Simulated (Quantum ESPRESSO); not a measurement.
# Carriers in LaSb (invented, zincblende type), part 5 of 6

Wanted: the gap, valleys, effective masses and constant-relaxation-time transport of LaSb (invented, zincblende type).

Quantum ESPRESSO 7.5; DFT PBE, scalar-relativistic, plane waves, GBRV ultrasoft pseudopotentials.

So far, gap on the ground-state mesh (eV): step 2 (a first look on a coarse mesh) 1.28; step 3 (relaxing the structure) 1.33. The relaxed cell has a = 7.279 Å (conventional setting).

### 7. Locating the extrema

An extremum need not lie on a mesh point. Small steps around each candidate give slope and curvature, and a Newton step moves towards the true extremum.

File bands.in:

```
 &control
  verbosity = 'high'
    calculation='bands',
    prefix='x',
    outdir='./tmp',
    pseudo_dir='./pseudo',
 /
 &system
  nbnd = 21
    ibrav=0,
    nat=2,
    ntyp=2,
    ecutwfc=40.0,
    ecutrho=240.0,
    occupations='fixed',
 /
 &electrons
  diago_full_acc = .true.
  diago_thr_init = 1.0d-9
    conv_thr=1.0d-12,
    mixing_beta=0.7,
    electron_maxstep=100,
 /
ATOMIC_SPECIES
 La    138.9055  La.upf
 Sb    121.7600  Sb.upf
CELL_PARAMETERS angstrom
     0.000000000    3.639674833    3.639674833
     3.639674833    0.000000000    3.639674833
     3.639674833    3.639674833    0.000000000
ATOMIC_POSITIONS crystal
 La     0.000000000   0.000000000   0.000000000
 Sb     0.250000000   0.250000000   0.250000000
K_POINTS crystal
 38
   0.062500000  0.437500000 -0.375000000 1
   0.062500000  0.464563294 -0.347936706 1
   0.089563294  0.437500000 -0.347936706 1
   0.089563294  0.464563294 -0.375000000 1
   0.081636639  0.456636639 -0.336726723 1
   0.043363361  0.456636639 -0.375000000 1
   0.081636639  0.475773277 -0.355863361 1
   0.043363361  0.437500000 -0.355863361 1
      [... 30 more points cut here ...]
```

Run with:

```bash
$ OMP_NUM_THREADS=1 mpirun -n 4 pw.x -nk 4 -in bands.in > bands.out
```

What it wrote:

```text
[banner, memory and clock lines left out]
Program PWSCF v.7.5

     Atomic positions and unit cell read from directory:
     ./tmp/x.save/

     Message from routine setup:
     using ibrav=0 with symmetry is DISCOURAGED, use correct ibrav instead

     G-vector sticks info

     bravais-lattice index     =            0
     lattice parameter (alat)  =       9.7269  a.u.
     unit-cell volume          =     650.7503 (a.u.)^3
     number of atoms/cell      =            2
     number of atomic types    =            2
     number of electrons       =        26.00
     number of Kohn-Sham states=           21
     kinetic-energy cutoff     =      40.0000  Ry
     charge density cutoff     =     240.0000  Ry
     Exchange-correlation=  SLA  PW   PBX  PBC
                           (   1   4   3   4   0   0   0)

     celldm(1)=   9.726945  celldm(2)=   0.000000  celldm(3)=   0.000000
     celldm(4)=   0.000000  celldm(5)=   0.000000  celldm(6)=   0.000000

     crystal axes: (cart. coord. in units of alat)
               a(1) = (   0.000000   0.707107   0.707107 )
               a(2) = (   0.707107   0.000000   0.707107 )
               a(3) = (   0.707107   0.707107   0.000000 )

     reciprocal axes: (cart. coord. in units 2 pi/alat)
               b(1) = ( -0.707107  0.707107  0.707107 )
               b(2) = (  0.707107 -0.707107  0.707107 )
               b(3) = (  0.707107  0.707107 -0.707107 )

     PseudoPot. # 1 for La read from file:
     ./pseudo/La.upf
     Pseudo is Ultrasoft + core correction, Zval = 11.0
     Using radial grid of  995 points,  8 beta functions with:
                l(1) =   0
                l(2) =   0
                l(3) =   1
                l(4) =   1
                l(5) =   2
                l(6) =   2
                l(7) =   3
                l(8) =   3
     Q(r) pseudized with  8 coefficients,  rinner =    1.700   1.700   1.700
                                                       1.700   1.700   1.700
                                                       1.700

     PseudoPot. # 2 for Sb read from file:
     ./pseudo/Sb.upf
     Pseudo is Ultrasoft + core correction, Zval = 15.0
     Using radial grid of  891 points,  6 beta functions with:
                l(1) =   0
                l(2) =   0
                l(3) =   1
                l(4) =   1
                l(5) =   2
                l(6) =   2
     Q(r) pseudized with  8 coefficients,  rinner =    1.350   1.350   1.350
                                                       1.350   1.350

     atomic species   valence    mass     pseudopotential
     La               11.00   138.90550     La( 1.00)
     Sb               15.00   121.76000     Sb( 1.00)

     24 Sym. Ops. (no inversion) found

   Cartesian axes

     site n.     atom                  positions (alat units)
         1        La     tau(   1) = (   0.0000000   0.0000000   0.0000000  )
         2        Sb     tau(   2) = (   0.3535534   0.3535534   0.3535534  )

   Crystallographic axes

     site n.     atom                  positions (cryst. coord.)
         1        La     tau(   1) = (  0.0000000  0.0000000  0.0000000  )
         2        Sb     tau(   2) = (  0.2500000  0.2500000  0.2500000  )

     number of k points=    38
                       cart. coord. in units 2pi/alat
        k(    1) = (  -0.0000000  -0.5303301   0.6187184), wk =   0.0526316
        k(    2) = (   0.0382733  -0.5303301   0.6187184), wk =   0.0526316
        k(    3) = (  -0.0000000  -0.4920568   0.6187184), wk =   0.0526316
        k(    4) = (   0.0000000  -0.5303301   0.6569917), wk =   0.0526316
        k(    5) = (   0.0270633  -0.5032668   0.6187184), wk =   0.0526316
        k(    6) = (   0.0270633  -0.5573934   0.6187184), wk =   0.0526316
        [...]

                       cryst. coord.
        k(    1) = (   0.0625000   0.4375000  -0.3750000), wk =   0.0526316
        k(    2) = (   0.0625000   0.4645633  -0.3479367), wk =   0.0526316
        k(    3) = (   0.0895633   0.4375000  -0.3479367), wk =   0.0526316
        k(    4) = (   0.0895633   0.4645633  -0.3750000), wk =   0.0526316
        k(    5) = (   0.0816366   0.4566366  -0.3367267), wk =   0.0526316
        k(    6) = (   0.0433634   0.4566366  -0.3750000), wk =   0.0526316
        [...]

     Dense  grid:    40821 G-vectors     FFT dimensions: (  48,  48,  48)

     Smooth grid:    22219 G-vectors     FFT dimensions: (  40,  40,  40)

     Dynamical RAM for                 wfc:       0.89 MB

     Dynamical RAM for     wfc (w. buffer):       0.89 MB

     Dynamical RAM for           str. fact:       1.25 MB

     Dynamical RAM for           local pot:       0.00 MB

     Dynamical RAM for          nlocal pot:       2.12 MB

     Dynamical RAM for                qrad:       5.97 MB

     Dynamical RAM for          rho,v,vnew:       4.40 MB

     Dynamical RAM for           G-vectors:       2.51 MB

     Dynamical RAM for          h,s,v(r/c):       0.08 MB

     Dynamical RAM for          <psi|beta>:       0.02 MB

     Dynamical RAM for                 psi:       1.78 MB

     Dynamical RAM for                hpsi:       1.78 MB

     Dynamical RAM for                spsi:       1.78 MB

     Dynamical RAM for      wfcinit/wfcrot:       1.79 MB

     Dynamical RAM for           addusdens:      87.05 MB

     Check: negative core charge=   -0.000004

     The potential is recalculated from file :
     ./tmp/x.save/charge-density

     negative rho (up, down):  5.119E-02 0.000E+00
     Starting wfcs are   29 randomized atomic wfcs

     Band Structure Calculation
     Davidson diagonalization with overlap

     Computing kpt #:     1  of    10 on this pool

     Computing kpt #:     2  of    10 on this pool

     Computing kpt #:     3  of    10 on this pool

     Computing kpt #:     4  of    10 on this pool

     Computing kpt #:     5  of    10 on this pool

     Computing kpt #:     6  of    10 on this pool

     Computing kpt #:     7  of    10 on this pool

     Computing kpt #:     8  of    10 on this pool

     Computing kpt #:     9  of    10 on this pool

     Computing kpt #:    10  of    10 on this pool

     ethr =  1.00E-09,  avg # of iterations = 37.4

     End of band structure calculation

          k =-0.0000-0.5303 0.6187 (  2789 PWs)   bands (ev):

   -27.0854 -21.4189 -21.4187 -21.4134 -21.4037 -21.4033 -10.8171 -10.7456
   -10.7320  -1.6859   4.0890   5.1897   5.4593   6.8803   7.7305   7.7882
     7.8550   7.8788   7.9476   7.9988   8.0196

          k = 0.0383-0.5303 0.6187 (  2786 PWs)   bands (ev):

   -27.0854 -21.4189 -21.4188 -21.4134 -21.4037 -21.4033 -10.8166 -10.7451
   -10.7317  -1.6893   4.0897   5.1826   5.4496   6.8943   7.7284   7.7895
     7.8553   7.8792   7.9474   7.9982   8.0199

          k =-0.0000-0.4921 0.6187 (  2785 PWs)   bands (ev):

   -27.0854 -21.4189 -21.4187 -21.4133 -21.4037 -21.4033 -10.8149 -10.7476
   -10.7318  -1.6873   4.1717   5.0618   5.4630   6.8790   7.7287   7.7875
     7.8522   7.8836   7.9446   8.0002   8.0249

          k = 0.0000-0.5303 0.6570 (  2795 PWs)   bands (ev):

   -27.0853 -21.4189 -21.4187 -21.4134 -21.4037 -21.4032 -10.8180 -10.7434
   -10.7340  -1.6837   4.0628   5.1973   5.5063   6.8811   7.7138   7.7951
     7.8525   7.8780   7.9490   8.0017   8.0148

     [... levels at further points cut ...]
          k = 0.6187-0.0271 0.0271 (  2783 PWs)   bands (ev):

   -27.0855 -21.4187 -21.4187 -21.4138 -21.4038 -21.4032 -10.8198 -10.7342
   -10.7336  -1.7040   3.8795   5.4570   5.4634   6.9071   7.7346   7.8122
     7.8629   7.8639   7.9592   7.9964   7.9978

     XML data file, pseudopotentials, collected wavefunctions
```

The job ended after 11 s (4 MPI ranks of Arm Neoverse V1, shared host; peak memory 0.14 GiB).

### 8. Search between mesh points

bands.in, as its differences from that of step 7:

```diff
@@ -35,10 +35,10 @@
  38
-   0.062500000  0.437500000 -0.375000000 1
-   0.062500000  0.464563294 -0.347936706 1
-   0.089563294  0.437500000 -0.347936706 1
-   0.089563294  0.464563294 -0.375000000 1
-   0.081636639  0.456636639 -0.336726723 1
-   0.043363361  0.456636639 -0.375000000 1
-   0.081636639  0.475773277 -0.355863361 1
-   0.043363361  0.437500000 -0.355863361 1
+   0.114531073  0.461720876 -0.347189803 1
+   0.114531073  0.470741974 -0.338168705 1
+   0.123552171  0.461720876 -0.338168705 1
+   0.123552171  0.470741974 -0.347189803 1
+   0.120909953  0.468099756 -0.334432044 1
+   0.108152194  0.468099756 -0.347189803 1
+   0.120909953  0.474478635 -0.340810923 1
+   0.108152194  0.461720876 -0.340810923 1
       [... 30 more points cut here ...]
```

What it wrote:

```text
[banner, memory and clock lines left out]
Program PWSCF v.7.5

     Atomic positions and unit cell read from directory:
     ./tmp/x.save/

     Message from routine setup:
     using ibrav=0 with symmetry is DISCOURAGED, use correct ibrav instead

     G-vector sticks info

     bravais-lattice index     =            0
     lattice parameter (alat)  =       9.7269  a.u.
     unit-cell volume          =     650.7503 (a.u.)^3
     number of atoms/cell      =            2
     number of atomic types    =            2
     number of electrons       =        26.00
[...]
7.8502   7.8830   7.9458   8.0032   8.0208

          k =-0.0000-0.4782 0.6530 (  2785 PWs)   bands (ev):

[...]
7.8493   7.8843   7.9449   8.0038   8.0227

          k =-0.0000-0.4910 0.6657 (  2789 PWs)   bands (ev):

[...]
7.8495   7.8828   7.9461   8.0043   8.0194

     [... levels at further points cut ...]
          k = 0.5646-0.0090 0.0090 (  2790 PWs)   bands (ev):

   -27.0856 -21.4188 -21.4188 -21.4142 -21.4038 -21.4032 -10.8127 -10.7314
   -10.7314  -1.7376   3.8872   5.3915   5.3922   6.9007   7.7577   7.8151
     7.8691   7.8693   7.9594   7.9940   7.9942

     XML data file, pseudopotentials, collected wavefunctions
```

It took 11 s on 4 MPI ranks; peak memory 0.14 GiB; 43 s of CPU time.

[end of part 5 of 6]

[Launcher and loader lines and one remark on files are left out of these logs.]

[Logs are printed without paths, hosts, clocks, repeated set-up lines and the standing remarks that a program may print on its own settings, such as how far it seeks lower states.]

[Hosts, paths, dates, database ids (printed as entryN), source tags and the programs' standing remarks are cut or masked in the printed files.]
